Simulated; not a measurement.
## What ZnBr2 (model cell, started as rutile) distorts into

Aim: this structure of ZnBr2 (model cell, started as rutile) is to be tested for unstable modes, and one is followed downhill.

Program: an electronic-structure code. Level of theory: DFT PBEsol, scalar-relativistic, plane waves, PAW. Results are calculated unless marked as measured.

The structure was built from a prototype and need not be the compound's stable phase.

## 1. The starting structure

Symmetry: P4_2/mnm, No. 136, tetragonal system. The conventional cell has a = 6.378 Å, b = 6.378 Å, c = 3.710 Å, α = 90.00°, β = 90.00°, γ = 90.00°. Zn has 6 Br at 2.52 to 2.80 Å nearest. Nearest to Br lie 3 Zn at 2.52 to 2.80 Å. Farther neighbours and most contacts between anions are not listed.

## 2. Response at finite wavevector

The cell comes from relaxations at this level that are not shown. The mesh has a single point along some directions, so zone-edge points there are not solved. Linear response on a 1×1×2 q mesh gives force constants as far as a supercell of that size would.

input.yaml

```yaml
crystal:
  lattice:
    - [6.3778174714, 0.0, 0.0]
    - [0.0, 6.3778174714, 0.0]
    - [0.0, 0.0, 3.7095408363]
  atoms:
    - { symbol: Zn, position: [0.0, 0.0, 0.0] }
    - { symbol: Zn, position: [0.5, 0.5, 0.5] }
    - { symbol: Br, position: [0.3103537835, 0.3103537835, 0.0] }
    - { symbol: Br, position: [0.6896462165, 0.6896462165, 0.0] }
    - { symbol: Br, position: [0.8103537835, 0.1896462165, 0.5] }
    - { symbol: Br, position: [0.1896462165, 0.8103537835, 0.5] }
kpoints:
  mp_grid: { grid: [4, 4, 6] }
hamiltonian:
  xc: pbesol
scf:
  occupations: { method: fixed }
output:
  eigenvalues: true
phonons:
  method: dfpt
  dielectric: true
  rigid_motions: translations
  raman: true
  qmesh: [1, 1, 2]
  temperatures: { t_max: 1000, t_step: 50 }
  qpath:
    path:
      - [[0.0, 0.0, 0.0], [0.0, 0.5, 0.0], [0.5, 0.5, 0.0], [0.0, 0.0, 0.0], [0.0, 0.0, 0.5], [0.0, 0.5, 0.5], [0.5, 0.5, 0.5], [0.0, 0.0, 0.5]]
      - [[0.0, 0.5, 0.0], [0.0, 0.5, 0.5]]
      - [[0.5, 0.5, 0.0], [0.5, 0.5, 0.5]]
    npoints: 10
```

Started as:

```bash
dft run input.yaml --threads 8 --pin off --max-ram 14336MiB --backend cpu --events-out ev --progress --plain --runs-dir out
```

Numbers of over 12 decimals in the logs are rounded to 6 here.

Log:

```text
Warning: phonons: the dynamical matrix that this run interpolates holds no multipole term above the dipole-dipole one, and a site of this crystal is no centre of inversion, so its interpolated transverse optical and acoustic branches and sound speeds can stay off near Gamma, and the density of states and the thermodynamics with them. What a run solves at a wave vector of phonons.qpoints, Gamma apart, where the deck admits one, is free of this, and under fd what a larger phonons.supercell samples
Engine: dft, x86_64-unknown-linux-gnu
Pseudopotentials: kind: paw
Pseudopotential: Zn, paw, valence charge 12, recommended cutoff 420 eV (normal), Zn.paw
Pseudopotential: Br, paw, valence charge 7, recommended cutoff 420 eV (normal), Br.paw
Functional definition: PBEsol
  exchange = pbesol_x
  correlation = pbesol_c
Crystal: 6 atoms, lattice volume = 150.891 Å³
Basis set: ecut = 420 eV, 2969 PW (Γ), exchange–correlation on 96×96×60 points (8 copies of the dense FFT grid, shifted against one another)
Bands: 32, of which v1, the nominal top of the filled ones, is band 26 counted from 1 (25 counted from 0)
Symmetry: 16 space group operations
k-points: 52 of 96 (irreducible under 1 space group operation, time reversal used)
Non-local potential: Zn, projectors of the file, l = 0: 2, l = 1: 2, l = 2: 3, l = 3: 1
Non-local potential: Br, projectors of the file, l = 0: 2, l = 1: 2, l = 2: 2
PAW form: soft (Blöchl's): semilocal exchange-correlation on the pseudo side does not see the compensation charge
PAW frozen core: Zn, regenerated for the run's functional, and the local potential with it (the file was generated under x = pbe(κ = 0.804, μ = 0.219515), c = pbe(β = 0.066725))
PAW frozen core: Br, regenerated for the run's functional, and the local potential with it (the file was generated under x = pbe(κ = 0.804, μ = 0.219515), c = pbe(β = 0.066725))
PAW one-centre angular grid: Zn, 590 points (default); XC on 64 Gauss nodes
PAW one-centre angular grid: Br, 110 points (default); XC on 64 Gauss nodes
Initial density: superposition of atomic densities (neutral atoms: chi_scale 0, normalization atom), corrected by the library's trained network
Initial wavefunctions: pseudopotential atomic-orbital guess
Functional: x = pbesol(κ = 0.804, μ = 0.123457), c = pbesol(β = 0.046)
SCF iter   1: F=—  HF=-17512.164432 eV  |F-HF|=—  |Δ(HF+E_count)|=         —  Δρ=3.34e-3  dr2=1.58e-2  ethr=1.77e-3  ⟨swp⟩=5.9  Hψ=7235  notcnv=0  defer=210
preconditioner: auto → Resta (q_TF=auto, 2.284 Å⁻¹)  ε∞=4.8  [insulator: Δε(μ)=1.734 eV  Ē_g=11.163 eV  n_scr=38 (ndim 8)  ℏωp=21.8 eV  f_vac=0.049  ε∞_Penn≈4.8]
SCF iter   2: F=—  HF=-17512.161998 eV  |F-HF|=—  |Δ(HF+E_count)|=   2.43e-3  Δρ=1.41e-3  dr2=4.83e-3  ethr=3.03e-5  ⟨swp⟩=2.2  Hψ=3429  notcnv=0  defer=208
SCF iter   3: F=—  HF=-17512.161338 eV  |F-HF|=—  |Δ(HF+E_count)|=   6.59e-4  Δρ=1.15e-3  dr2=1.04e-3  ethr=9.29e-6  ⟨swp⟩=2.4  Hψ=2861  notcnv=0  defer=208
SCF iter   4: F=—  HF=-17512.160890 eV  |F-HF|=—  |Δ(HF+E_count)|=   4.48e-4  Δρ=2.16e-4  dr2=4.96e-5  ethr=2.00e-6  ⟨swp⟩=2.0  Hψ=2813  notcnv=0  defer=208
SCF iter   5: F=—  HF=-17512.160902 eV  |F-HF|=—  |Δ(HF+E_count)|=   1.23e-5  Δρ=7.42e-5  dr2=1.34e-5  ethr=9.54e-8  ⟨swp⟩=2.0  Hψ=2913  notcnv=0  defer=193
SCF iter   6: F=—  HF=-17512.160900 eV  |F-HF|=—  |Δ(HF+E_count)|=   2.69e-6  Δρ=1.69e-5  dr2=5.91e-7  ethr=2.58e-8  ⟨swp⟩=2.5  Hψ=3084  notcnv=0  defer=129
SCF iter   7: F=—  HF=-17512.160901 eV  |F-HF|=—  |Δ(HF+E_count)|=   1.34e-6  Δρ=3.34e-6  dr2=2.22e-8  ethr=1.14e-9  ⟨swp⟩=2.4  Hψ=2850  notcnv=0  defer=109
SCF iter   8: F=—  HF=-17512.160901 eV  |F-HF|=—  |Δ(HF+E_count)|=   1.29e-8  Δρ=7.90e-7  dr2=1.92e-9  ethr=4.27e-11  ⟨swp⟩=2.0  Hψ=2744  notcnv=0  defer=109
SCF iter   9: F=-17512.160901 eV  HF=-17512.160901 eV  |F-HF|=1.56e-10  |Δ(HF+E_count)|=   2.22e-9  Δρ=2.01e-7  dr2=9.11e-11  ethr=1.00e-12  ⟨swp⟩=14.3  Hψ=13952  notcnv=0
SCF 1 converged in 9 iterations: F = -17512.160901 eV  dr2 = 9.11e-11
  greatest PAW one-centre occupation: 0.989 electrons in one spin orbital (limit 2), on the Zn atom at site 0 (counted from 0), in its partial waves of l = 2
DFPT response loops at Γ: preconditioner auto → Resta (q_TF=auto, 2.284 Å⁻¹)  ε∞=5.8 (no band partly filled); β = 1.00, the filter's whole step (`scf.mixing.beta` (0.50) is not read by the response loops at its default; to damp them type it under 1.00, their step now; it binds the ground state too); Broyden in place of MSR1
── the response to a field inside a basis, on 8×8×12 k-points: an SCF that follows is theirs, and a resumed run solves both again ──
Bands: 27, of which v1, the nominal top of the filled ones, is band 26 counted from 1 (25 counted from 0)
k-points: 60
Initial density: handed on by an earlier stage of this run
Initial wavefunctions: pseudopotential atomic-orbital guess (no wavefunctions were taken with the density)
Eigensolver: Dense (60 Hₖ)
SCF iter   1: F=—  HF=-17512.130995 eV  |F-HF|=—  |Δ(HF+E_count)|=         —  Δρ=2.05e-4  dr2=2.33e-5  ethr=1.00e-1
preconditioner: auto → Resta (q_TF=auto, 2.284 Å⁻¹)  ε∞=7.4  [insulator: Δε(μ)=1.873 eV  Ē_g=8.647 eV  n_scr=38 (ndim 8)  ℏωp=21.8 eV  f_vac=0.048  ε∞_Penn≈7.4]
SCF iter   2: F=—  HF=-17512.131009 eV  |F-HF|=—  |Δ(HF+E_count)|=   1.41e-5  Δρ=1.37e-4  dr2=1.22e-5  ethr=4.49e-8
SCF iter   3: F=—  HF=-17512.131015 eV  |F-HF|=—  |Δ(HF+E_count)|=   6.24e-6  Δρ=5.72e-5  dr2=2.45e-6  ethr=2.34e-8
SCF iter   4: F=—  HF=-17512.131013 eV  |F-HF|=—  |Δ(HF+E_count)|=   2.25e-6  Δρ=6.77e-6  dr2=4.41e-8  ethr=4.71e-9
SCF iter   5: F=—  HF=-17512.131013 eV  |F-HF|=—  |Δ(HF+E_count)|=   1.09e-7  Δρ=1.96e-6  dr2=6.24e-9  ethr=8.48e-11
SCF iter   6: F=—  HF=-17512.131013 eV  |F-HF|=—  |Δ(HF+E_count)|=   4.58e-9  Δρ=5.09e-7  dr2=7.70e-10  ethr=1.20e-11
SCF iter   7: F=-17512.131013 eV  HF=-17512.131013 eV  |F-HF|=6.18e-11  |Δ(HF+E_count)|=  7.60e-10  Δρ=1.49e-7  dr2=7.77e-11  ethr=1.48e-12
SCF 1 converged in 7 iterations: F = -17512.131013 eV  dr2 = 7.77e-11
  greatest PAW one-centre occupation: 0.989 electrons in one spin orbital (limit 2), on the Zn atom at site 1 (counted from 0), in its partial waves of l = 2
DFPT response loops at Γ: preconditioner auto → Resta (q_TF=auto, 2.284 Å⁻¹)  ε∞=5.7 (no band partly filled); β = 1.00, the filter's whole step (`scf.mixing.beta` (0.50) is not read by the response loops at its default; to damp them type it under 1.00, their step now; it binds the ground state too); Broyden in place of MSR1
DFPT response loops at Γ: mixed as the last ones told, above
[...]
Γ frequencies (cm⁻¹): -46.08 -46.08 -3.44 0.00 0.00 0.00 59.96 76.82 85.60 85.60 87.97 87.97 150.18 164.04 170.11 187.30 194.95 194.95
  ε∞ (high-frequency dielectric tensor):
        4.936162     0.000000     0.000000
        0.000000     4.936162     0.000000
        0.000000     0.000000     5.176417
  softest optical mode at Γ: -46.08 cm⁻¹; the repairs (sum rule, projections) moved no ω² at Γ by more than (1.32 cm⁻¹)²
  Born effective charges Z* (e; rows j = field, columns β = displacement):
    site 0:
         2.60552    0.42114    0.00000
         0.42114    2.60552    0.00000
         0.00000    0.00000    2.89768
    site 1:
         2.60552   -0.42114    0.00000
        -0.42114    2.60552    0.00000
         0.00000    0.00000    2.89768
    site 2:
        -1.30276   -0.69790    0.00000
        -0.69790   -1.30276    0.00000
         0.00000    0.00000   -1.44884
    site 3:
        -1.30276   -0.69790    0.00000
        -0.69790   -1.30276    0.00000
         0.00000    0.00000   -1.44884
    site 4:
        -1.30276    0.69790    0.00000
         0.69790   -1.30276    0.00000
         0.00000    0.00000   -1.44884
    site 5:
        -1.30276    0.69790    0.00000
         0.69790   -1.30276    0.00000
         0.00000    0.00000   -1.44884
  Z* charge neutrality: 6.474e-3 e pre-enforcement
  solved inside a basis spanned on kpoints, on 8×8×12 k-points transformed towards the longest dipole: ε∞ is read to err by 2.6e-2, Z* by 3.3e-2 e (field_mesh: kpoints solves on kpoints); Z* is corrected for what the basis lacks
  Raman tensors (in the event stream and the table raman_tensors.tsv): an entry may err by 8.8e-3 Å², one of the second-order susceptibility by 1.0e-18 pm/V (basis, points and sum rule); their sum over the sites missed zero by 1.776e-15 Å² ahead of its enforcement
  optical modes at Γ without the LO–TO term, one row a degenerate level:
      ω (cm⁻¹)  modes    IR ((D/Å)²/amu)  static Raman (Å⁴/amu)  depolarisation
        -46.08      2            10.7218                 0.0000               —
         -3.44      1             0.0000                 0.2803           0.750
         59.96      1             0.0000                 0.0000               —
         76.82      1             0.0000                 0.0000               —
         85.60      2             0.2517                 0.0000               —
         87.97      2             0.0000                 4.3397           0.750
        150.18      1             0.0000               238.2765           0.012
        164.04      1             8.3502                 0.0000               —
        170.11      1             0.0000                 0.0000               —
        187.30      1             0.0000                 8.5310           0.750
        194.95      2             3.9044                 0.0000               —
  optical modes at Γ + LO–TO along q̂ = [1.0000, 0.0000, 0.0000]:
      ω (cm⁻¹)  modes    IR ((D/Å)²/amu)  static Raman (Å⁴/amu)  depolarisation
        -46.08      1             5.3609                 0.0000               —
         -3.44      1             0.0000                 0.2803           0.750
         59.96      1             0.0000                 0.0000               —
         76.82      1             0.0000                 0.0000               —
         81.78      1             0.3218                 0.0000               —
         85.60      1             0.1259                 0.0000               —
         87.97      2             0.0000                 4.3397           0.750
        107.34      1             3.1481                 0.0000               —
        150.18      1             0.0000               238.2765           0.012
        164.04      1             8.3502                 0.0000               —
        170.11      1             0.0000                 0.0000               —
        187.30      1             0.0000                 8.5310           0.750
        194.95      1             1.9522                 0.0000               —
        215.18      1             3.9690                 0.0000               —
  optical modes at Γ + LO–TO along q̂ = [0.0000, 1.0000, 0.0000]:
      ω (cm⁻¹)  modes    IR ((D/Å)²/amu)  static Raman (Å⁴/amu)  depolarisation
        -46.08      1             5.3609                 0.0000               —
         -3.44      1             0.0000                 0.2803           0.750
         59.96      1             0.0000                 0.0000               —
         76.82      1             0.0000                 0.0000               —
         81.78      1             0.3218                 0.0000               —
         85.60      1             0.1259                 0.0000               —
         87.97      2             0.0000                 4.3397           0.750
        107.34      1             3.1481                 0.0000               —
        150.18      1             0.0000               238.2765           0.012
        164.04      1             8.3502                 0.0000               —
        170.11      1             0.0000                 0.0000               —
        187.30      1             0.0000                 8.5310           0.750
        194.95      1             1.9522                 0.0000               —
        215.18      1             3.9690                 0.0000               —
  optical modes at Γ + LO–TO along q̂ = [0.0000, 0.0000, 1.0000]:
      ω (cm⁻¹)  modes    IR ((D/Å)²/amu)  static Raman (Å⁴/amu)  depolarisation
        -46.08      2            10.7218                 0.0000               —
         -3.44      1             0.0000                 0.2803           0.750
         59.96      1             0.0000                 0.0000               —
         76.82      1             0.0000                 0.0000               —
         85.60      2             0.2517                 0.0000               —
         87.97      2             0.0000                 4.3397           0.750
        150.18      1             0.0000               238.2765           0.012
        170.11      1             0.0000                 0.0000               —
        187.30      1             0.0000                 8.5310           0.750
        194.95      2             3.9044                 0.0000               —
        222.96      1             8.3502                 0.0000               —
--- Phonons (arbitrary-q DFPT): 2 irreducible q on the 1×1×2 mesh ---
  q = [0.0000, 0.0000, 0.0000] (star 1, of the zone-centre solve; hermiticity 8.77e-6, symmetrization 4.14e-6): -46.08 -46.08 -3.44 -0.00 -0.00 -0.00 59.96 76.82 85.60 85.60 87.97 87.97 150.18 164.04 170.11 187.30 194.95 194.95
  q = [0.0000, 0.0000, -0.5000] (star 1, 4 solved perturbations in 136 linear systems a pass and spin channel, the states on 40 of 96 k-point pairs; hermiticity 2.93e-7, symmetrization 1.08e-12): -51.01 -51.01 49.98 49.98 51.78 51.78 67.32 67.32 106.37 106.37 137.38 137.38 154.98 154.98 173.51 173.51 205.29 205.29
  sum rule: each row above includes the acoustic sum rule's correction from the zone centre's row sums; it moved no ω² by more than (0.39 cm⁻¹)²
  mesh force constants: q→R imaginary residual 0.00e0; ASR residual 3.614e-5 → 0.000e0 eV/Å²; symmetrization residual 4.441e-15 eV/Å²
  interpolated dispersion: 94 rows × 18 modes
  density of states and harmonic sums: on the 10×10×18 q-mesh, interpolated from the force constants of a 1×1×2 supercell (with the dipole–dipole term)
  largest difference from the sums on the solved wave vectors: F 6.83e-1 eV, S 9.12e-4 and C_V 2.29e-4 eV/K
  zero-point energy: 0.113567 eV/cell   skipped modes (ω ≤ 0): 285, of them read as no rigid motion or as one in doubt: 282 (1.337e0 modes/cell left out, lowest -52.48 cm⁻¹)   left out of the sums: 7.44e-2 of the cell's modes: C_V's classical limit lies that fraction below 3 k_B per atom; for a crystal, a wire or a layer, F and S can be off by more, and a phonons.interpolated_qmesh denser along its periods is the remedy for the sampling
[key lines of the parts left out:]
SCF converged after 9 iterations
Free energy (F): -17512.160901 eV
Fermi energy:    3.815383 eV
```

Elapsed: 3.2 min, on 8 threads of Intel Xeon 6975P-C (Granite Rapids), shared host; peak memory 3.6 GiB; 20 min of CPU time.

In the SCF lines HF is the Harris–Foulkes energy and dr2 the Hartree energy of the density residual, in eV; the loop may stop once dr2 is under the threshold and the program's other checks hold. Hψ counts applications of the Hamiltonian.

Numbers from this step:

| Item | Value |
| --- | --- |
| gap on the k-mesh | 1.788 eV |
| volume per atom | 25.15 Å³ |
| sum-rule residual before enforcement | 3.61e-5 eV/Å² |
| miss of the charge sum rule | 0.006474 e |
| estimated error of the dielectric tensor | 0.02650 |
| estimated error of the Born charges | 0.03295 e |
| point group | 4/mmm |
| highest optical mode at the zone centre (no LO-TO term) | 194.9 cm⁻¹ |
| lowest optical zone-centre mode | -46.08 cm⁻¹ |
| mean high-frequency dielectric constant | 5.016 |
| largest Born charge (third of the trace) | 2.703 e |
| top of the zone-centre spectrum with the field | 223.0 cm⁻¹ |
| lowest mode on the q mesh (acoustic modes at Γ apart) | -51.01 cm⁻¹ |
| highest frequency at a solved wavevector (no LO-TO term at Γ) | 205.3 cm⁻¹ |

Frequencies (cm⁻¹) solved at each irreducible wavevector; negative means imaginary. Frequencies by wavevector, by row:

```csv
q in reciprocal lattice units,star,mode 1,mode 2,mode 3,mode 4,mode 16,mode 17,mode 18
0 0 0,1,-46.1,-46.1,-3.4,0,187.3,194.9,194.9
0 0 -0.5,1,-51,-51,50,50,173.5,205.3,205.3
```

Symmetry leaves 2 wavevectors to solve. The lowest mode among them, the acoustic zeros apart, lies at q = (0, 0, -0.5) and is imaginary, 51.0i cm⁻¹, so the energy falls along it.

The log warns of the k mesh: “the force constants stand on the 4×4×6 k-mesh, whose period is 9.90 times the interband length at k = (0.0000, 0.0000, 0.0000), direct gap 1.788 eV, under 14: take them and everything formed from them as unconverged”.

## 3. The mode frozen in, largest atomic shift 0 Å

The mode followed lies at Γ with frequency 46.1i cm⁻¹ and is 2-fold degenerate, one of the unstable modes though not the softest. At small amplitude the distorted cell has space group no. 31 by a symmetry search on the positions. The undistorted cell that holds it gives the zero of energy on the same k mesh.

input.yaml, the sections that differ from step 2:

```yaml
scf:
  occupations: { method: gaussian, width: 0.02 }
output:
  forces: true
  stress: true
  eigenvalues: true
# crystal, kpoints, hamiltonian: as in step 2
# phonons: removed
```

Log:

```text
[...]
Crystal: 6 atoms, lattice volume = 150.891 Å³
Basis set: ecut = 420 eV, 2969 PW (Γ), exchange–correlation on 90×90×50 points (8 copies of the dense FFT grid, shifted against one another)
Bands: 32, of which v1, the nominal top of the filled ones, is band 26 counted from 1 (25 counted from 0)
Symmetry: 16 space group operations
[...]
k-points: 24 of 96
[...]
k-point 0: bands = [... 22 lower, 3.4186, 3.4927, 3.4927, 3.8154, 5.6035, 8.3716, 9.3160, 9.3160, ... 1 higher]
  k-point 1: bands = [... 22 lower, 2.5143, 3.5096, 3.5096, 3.6693, 6.4725, 9.0987, 9.8418, 10.2961, ... 1 higher]
  k-point 2: bands = [... 22 lower, 1.8886, 3.2193, 3.2475, 3.2475, 6.8213, 8.5145, 10.6059, 10.9489, ... 1 higher]
  k-point 23: bands = [... 22 lower, 2.9616, 2.9616, 3.0016, 3.0016, 6.6884, 6.6884, 10.1404, 10.1404, ... 1 higher]
[key lines of the parts left out:]
SCF converged after 7 iterations
Free energy (F): -17512.160901 eV
Fermi energy:    4.709466 eV
P = ⅓ Tr σ = 0.0002 GPa (0.002 kbar)
```

Run time: 1.3 s. Hardware: 8 threads; peak memory 0.63 GiB.

This step gave:

```yaml
pressure: 2.17e-4 GPa
energy_from_the_undistorted_cell: 0 meV/atom
```

At this level the gap is 1.79 eV on the k-mesh of the self-consistent run, which can miss the band edges.

(Part 1 of 3 ends here.)

[Logs are printed without paths, hosts, clocks, repeated set-up lines and the standing remarks that a program may print on its own settings, such as how far it seeks lower states.]

[Hosts, paths, dates, database ids (printed as entryN), source tags and the programs' standing remarks are cut or masked in the printed files.]
